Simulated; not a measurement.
# Lattice dynamics of SnGe (model cell, started as NiAs type)

Task: relax SnGe (model cell, started as NiAs type), then find its harmonic phonons.

Method: DFT PBEsol, scalar-relativistic, plane waves, PAW; PAW set soft_1.

Most raw output is cut from this account.

The structure was built from a prototype and need not be the compound's stable phase.

## 1. The structure

Symmetry: P6_3/mmc, No. 194, hexagonal system. The conventional cell has a = 3.745 Å, b = 3.745 Å, c = 5.992 Å, α = 90.00°, β = 90.00°, γ = 120.00°. Nearest to Ge lie 6 Sn at 2.63 Å. Nearest to Sn lie 6 Ge at 2.63 Å. Farther neighbours are not listed.

## 2. Rough relaxation

A rough relaxation comes first, because large forces or stress need no tight tolerances yet.

Input file input.yaml:

```yaml
crystal:
  lattice:
    - [3.74498, 0.0, 0.0]
    - [-1.87249, 3.24325, 0.0]
    - [0.0, 0.0, 5.99197]
  atoms:
    - { symbol: Ge, position: [0.0, 0.0, 0.0] }
    - { symbol: Ge, position: [0.0, 0.0, 0.5] }
    - { symbol: Sn, position: [0.333333, 0.666667, 0.25] }
    - { symbol: Sn, position: [0.666667, 0.333333, 0.75] }
kpoints:
  mp_grid: { grid: [6, 6, 4] }
hamiltonian:
  xc: pbesol
  pseudopotentials: { kind: paw, paw: { folder: soft_1 }, xc_functional: pbe }
scf:
  occupations: { method: gaussian, width: 0.1 }
output:
  forces: true
  stress: true
  eigenvalues: true
relax:
  adjacent_minimum: "off"
  f_tol: 0.05
  max_steps: 80
  cell: { stress_tol: 0.5 }
```

On the command line:

```bash
dft run input.yaml --threads 4 --pin off --max-ram 10240MiB --backend cpu --events-out ev --progress --plain --runs-dir out
```

Elapsed: 5.2 s, on 4 threads of AMD EPYC 7R13 (Zen 3), shared host; peak memory 0.47 GiB; 18 s of CPU time.

The steps of the relaxation:

```
step  energy less that of the first step (eV)  largest force component (eV/Å)  pressure (GPa)  volume (Å³)
   1                                   0.0000                          0.0000           31.49        72.78
   2                                  -1.2672                          0.0000           12.81        82.26
   3                                  -1.6695                          0.0000            3.59        90.59
   4                                  -1.7219                          0.0000            0.66        94.55
   5                                  -1.7264                          0.0000           -0.10        95.88
  6*                                  -1.7355                          0.0000            0.04        95.88
```

Relaxation steps marked * repeat the geometry before them on a plane-wave basis chosen anew for their cell, so energy and pressure can jump there.

Forces are held to the 24 operations that the run works with; a distortion that breaks them can't arise in this run.

```
conventional cell, symmetrised  before  after   change
                         a (Å)   3.745  4.161  +11.1 %
                         b (Å)   3.745  4.161  +11.1 %
                         c (Å)   5.992  6.393   +6.7 %
              volume (Å³/atom)   18.19  23.97  +31.7 %
```

Final coordinates:

```xyz
4
Lattice="4.1614 0.0000 0.0000 -2.0807 3.6039 0.0000 0.0000 0.0000 6.3933" Properties=species:S:1:pos:R:3 pbc="T T T"
Ge    0.0000    0.0000    0.0000
Ge    0.0000    0.0000    3.1967
Sn    0.0000    2.4026    1.5983
Sn    2.0807    1.2013    4.7950
```

This step gave:

```yaml
pressure: 0.03959 GPa
volume_per_atom: 23.97 Å³
gap_on_the_k_mesh: 0 eV
```

In this step the volume went from 18.19 to 23.97 Å³/atom.

## 3. Bringing the structure to rest

Harmonic phonons are second derivatives at a point where the forces vanish, and they are wanted at zero stress, so atoms and cell are relaxed first.

Input file input.yaml:

```yaml
crystal:
  lattice:
    - [4.1613948, 0.0, 0.0]
    - [-2.0806974, 3.603873612, 0.0]
    - [0.0, 0.0, 6.3933256066]
  atoms:
    - { symbol: Ge, position: [0.0, 0.0, 0.0] }
    - { symbol: Ge, position: [0.0, 0.0, 0.5] }
    - { symbol: Sn, position: [0.3333333333, 0.6666666667, 0.25] }
    - { symbol: Sn, position: [0.6666666667, 0.3333333333, 0.75] }
kpoints:
  mp_grid: { grid: [12, 12, 8] }
hamiltonian:
  xc: pbesol
  pseudopotentials: { kind: paw, paw: { folder: soft_1 }, xc_functional: pbe }
scf:
  occupations: { method: gaussian, width: 0.1 }
output:
  forces: true
  stress: true
  eigenvalues: true
  write_density: true
  write_potential: true
  elf: true
  volumetric_format: npy
relax:
  adjacent_minimum: "off"
  f_tol: 0.005
  max_steps: 80
  cell: { stress_tol: 0.05 }
```

Wall time 22 s (4 threads); peak memory 0.64 GiB.

Relaxation path:

```
step  energy less that of the first step (eV)  largest force component (eV/Å)  pressure (GPa)  volume (Å³)
   1                                   0.0000                          0.0000            0.25        95.88
   2                                  -0.0029                          0.0000           -0.28        96.52
   3                                  -0.0044                          0.0000           -0.42        96.42
   4                                  -0.0053                          0.0000           -0.13        96.00
   5                                  -0.0054                          0.0000           -0.01        95.79
  6*                                  -0.0054                          0.0000           -0.01        95.79
```

Relaxation steps marked * repeat the geometry before them on a plane-wave basis chosen anew for their cell, so energy and pressure can jump there.

The run keeps the 24 symmetry operations that it works with, so distortions that break them were not tested.

```
conventional cell, symmetrised  before  after  change
                         a (Å)   4.161  4.117  -1.1 %
                         b (Å)   4.161  4.117  -1.1 %
                         c (Å)   6.393  6.527  +2.1 %
              volume (Å³/atom)   23.97  23.95  -0.1 %
```

The relaxed structure:

```cif
data_structure
_symmetry_space_group_name_H-M 'P 1'
_symmetry_Int_Tables_number 1
_cell_length_a 4.1167
_cell_length_b 4.1167
_cell_length_c 6.5270
_cell_angle_alpha 90.000
_cell_angle_beta 90.000
_cell_angle_gamma 120.000
_cell_volume 95.79
loop_
_atom_site_label
_atom_site_type_symbol
_atom_site_fract_x
_atom_site_fract_y
_atom_site_fract_z
_atom_site_occupancy
Ge1 Ge 0.00000 0.00000 0.00000 1
Ge2 Ge 0.00000 0.00000 0.50000 1
Sn3 Sn 0.33333 0.66667 0.25000 1
Sn4 Sn 0.66667 0.33333 0.75000 1
```

This step gave:

```
pressure        : -0.006813 GPa
volume per atom : 23.95 Å³
```

ELF in the ac plane at fractional y = 0.000, with atoms of Ge within 0.2 Å of it. It is the smooth field of the valence electrons, not physical close to the nuclei.

Values, 22 rows by 14 columns, each cell a mean:
```
0.28 0.23 0.41 0.51 0.49 0.35 0.20 0.18 0.25 0.39 0.52 0.50 0.33 0.23
0.28 0.35 0.47 0.51 0.47 0.35 0.26 0.24 0.28 0.38 0.51 0.51 0.43 0.32
0.43 0.45 0.48 0.49 0.42 0.36 0.33 0.32 0.34 0.38 0.46 0.49 0.47 0.44
0.39 0.40 0.41 0.40 0.38 0.36 0.34 0.34 0.35 0.37 0.39 0.41 0.41 0.40
0.24 0.25 0.27 0.31 0.35 0.35 0.33 0.33 0.34 0.35 0.34 0.30 0.26 0.24
0.21 0.22 0.25 0.30 0.35 0.35 0.33 0.33 0.34 0.35 0.33 0.29 0.24 0.21
0.35 0.36 0.37 0.37 0.37 0.36 0.34 0.34 0.34 0.36 0.37 0.37 0.36 0.35
0.43 0.44 0.46 0.46 0.41 0.36 0.34 0.33 0.34 0.37 0.43 0.47 0.45 0.44
0.34 0.40 0.48 0.51 0.46 0.36 0.28 0.27 0.30 0.38 0.50 0.51 0.45 0.38
0.20 0.26 0.44 0.51 0.49 0.35 0.22 0.20 0.26 0.39 0.52 0.50 0.37 0.24
0.61 0.24 0.38 0.50 0.49 0.35 0.18 0.15 0.23 0.40 0.52 0.49 0.29 0.29
0.32 0.23 0.41 0.51 0.49 0.35 0.20 0.17 0.24 0.39 0.52 0.49 0.32 0.23
0.31 0.36 0.48 0.51 0.47 0.36 0.26 0.25 0.29 0.38 0.51 0.51 0.44 0.34
0.43 0.45 0.48 0.49 0.43 0.36 0.32 0.32 0.33 0.38 0.46 0.49 0.47 0.44
0.37 0.38 0.40 0.39 0.38 0.36 0.34 0.34 0.35 0.36 0.38 0.40 0.39 0.38
0.25 0.26 0.28 0.32 0.35 0.35 0.33 0.33 0.34 0.35 0.34 0.31 0.27 0.26
0.22 0.23 0.26 0.30 0.35 0.35 0.33 0.33 0.34 0.35 0.34 0.29 0.24 0.22
0.34 0.34 0.35 0.36 0.37 0.36 0.34 0.33 0.34 0.36 0.36 0.36 0.35 0.34
0.43 0.44 0.47 0.47 0.41 0.36 0.33 0.33 0.34 0.37 0.44 0.47 0.46 0.44
0.36 0.41 0.48 0.51 0.46 0.36 0.29 0.28 0.31 0.38 0.49 0.51 0.46 0.39
0.24 0.25 0.43 0.51 0.49 0.35 0.21 0.19 0.25 0.39 0.52 0.50 0.36 0.23
0.60 0.24 0.38 0.50 0.49 0.35 0.19 0.16 0.23 0.40 0.52 0.49 0.29 0.29
```
Columns run along a (4.1 Å), rows up along c (6.5 Å). Atoms in or near the plane, at fractional coordinates: Ge at (0.00, 0.00), Ge at (0.00, 0.50).

Electrostatic potential energy in the ac plane at fractional y = 0.000, with atoms of Ge within 0.2 Å of it. With pseudopotentials it is smooth inside the atoms' cores, unlike the true potential.

Ten even steps from '0' (-13 eV) to '9' (12 eV), each cell a mean:
```
11048999997301
00268999998500
23689988998853
77899888889987
99999877789999
99998877789999
88999877889988
45789988899865
00379999998610
10058999997300
11038999997201
11048999997201
00268999998500
23689998998742
78899887889987
99999877789999
99999877789999
88999877889998
35789988899864
00379999998620
10048999997300
11038999997201
```
Columns run along a (4.1 Å; values clipped at the 3rd and 97th percentile), rows up along c (6.5 Å). Atoms in or near the plane, at fractional coordinates: Ge at (0.00, 0.00), Ge at (0.00, 0.50).

Valence density in the ac plane at fractional y = 0.000, with atoms of Ge within 0.2 Å of it. It is the smooth field of the valence electrons, not physical close to the nuclei.

Ten steps, logarithmic in the rise over the least value, from '_' (0 e/Å³) to '@' (40 e/Å³), each cell a mean:
```
%%##::..______________..==##
++==....______________..::==
......__________________....
____________________________
____________________________
____________________________
____________________________
....______________________..
==--..________________..::--
##**::..______________..--**
@@%%--..______________..++%%
@@##--..______________..==##
==--....______________..::==
......__________________....
____________________________
____________________________
____________________________
____________________________
....____________________....
--::..________________....::
%%**::..______________..==##
@@%%--..______________..++%%
```
Columns run along a (4.1 Å), rows up along c (6.5 Å). Atoms in or near the plane, at fractional coordinates: Ge at (0.00, 0.00), Ge at (0.00, 0.50).

In this step the volume went from 23.97 to 23.95 Å³/atom.

## 4. Tight relaxation

Phonons need a cell at rest on their own settings, so the relaxation is repeated with tight tolerances on forces and stress, using the mesh and the filling of the phonon run that follows.

input.yaml, the sections that differ from step 3:

```yaml
crystal:
  lattice:
    - [4.1166947792, 0.0, 0.0]
    - [-2.0583473896, 3.5651622585, 0.0]
    - [0.0, 0.0, 6.5270101384]
  atoms:
    - { symbol: Ge, position: [0.0, 0.0, 0.0] }
    - { symbol: Ge, position: [0.0, 0.0, 0.5] }
    - { symbol: Sn, position: [0.3333333333, 0.6666666667, 0.25] }
    - { symbol: Sn, position: [0.6666666667, 0.3333333333, 0.75] }
scf:
  occupations: { method: methfessel_paxton, width: 0.2 }
output:
  forces: true
  stress: true
  eigenvalues: true
relax:
  adjacent_minimum: "off"
  f_tol: 0.001
  max_steps: 60
  cell: { stress_tol: 0.01 }
# kpoints, hamiltonian: as in step 3
```

Run time: 13 s. Hardware: 4 threads; peak memory 0.61 GiB.

Little changed from the start: no atom moved by 0.005 Å and no cell edge by 0.1 %.

This step gave:

- pressure: -0.001095 GPa
- volume per atom: 23.94 Å³

The forces vanish by symmetry and the pressure is -0.001 GPa, within the tolerances set. The cell now holds 23.94 Å³/atom.

## 5. Modes at Γ

The zone centre comes first: it holds the modes that light can see, as far as symmetry allows. No field response is asked, since the mesh shows no gap.

input.yaml, the sections that differ from step 4:

```yaml
crystal:
  lattice:
    - [4.114802511, 0.0, 0.0]
    - [-2.0574012555, 3.5635235061, 0.0]
    - [0.0, 0.0, 6.5301797551]
  atoms:
    - { symbol: Ge, position: [0.0, 0.0, 0.0] }
    - { symbol: Ge, position: [0.0, 0.0, 0.5] }
    - { symbol: Sn, position: [0.3333333333, 0.6666666667, 0.25] }
    - { symbol: Sn, position: [0.6666666667, 0.3333333333, 0.75] }
output:
  eigenvalues: true
phonons:
  method: dfpt
# kpoints, hamiltonian, scf: as in step 4
# relax: removed
```

The job ended after 1.8 min (4 threads; peak memory 3.3 GiB).

This step gave:

```
sum-rule residual before enforcement                    : 9.15e-5 eV/Å²
point group                                             : 6/mmm
highest optical mode at the zone centre (no LO-TO term) : 146.8 cm⁻¹
lowest optical zone-centre mode                         : 87.81 cm⁻¹
```

Patterns of degenerate modes are one choice out of their space. Modes at Γ, with each element's share of the kinetic energy:

```
mode  frequency (cm⁻¹)  symmetry  Ge %  Sn %
   1               0.0  acoustic    38    62
   2               0.0  acoustic    38    62
   3               0.0  acoustic    38    62
   4              87.8       E2u   100     0
   5              87.8       E2u   100     0
   6             100.1       E2g     0   100
   7             100.1       E2g     0   100
   8             103.2       A2u    62    38
   9             115.1       B1g     0   100
  10             137.6       B2u   100     0
  11             146.8       E1u    62    38
  12             146.8       E1u    62    38
```

Displacements in mode 5 (87.8 cm⁻¹), the largest set to 1:
```
Ge1  1.00  0.75  0.00
Ge2 -1.00 -0.75  0.00
Sn3  0.00  0.00  0.00
Sn4  0.00  0.00  0.00
```

Displacements in mode 6 (100.1 cm⁻¹), the largest set to 1:
```
Ge1  0.00  0.00  0.00
Ge2  0.00  0.00  0.00
Sn3 -1.00 -0.24  0.00
Sn4  1.00  0.24  0.00
```

Before it was imposed, the acoustic sum rule was missed by 9.2e-5 eV/Å². Small misses are needed for a sound result but don't prove that mesh and cutoff are converged. The lowest optical mode is real, 87.8 cm⁻¹.

(Continued in part 2 of 2.)

[Logs are printed without paths, hosts, clocks, repeated set-up lines and the standing remarks that a program may print on its own settings, such as how far it seeks lower states.]

[Hosts, paths, dates, database ids (printed as entryN), source tags and the programs' standing remarks are cut or masked in the printed files.]
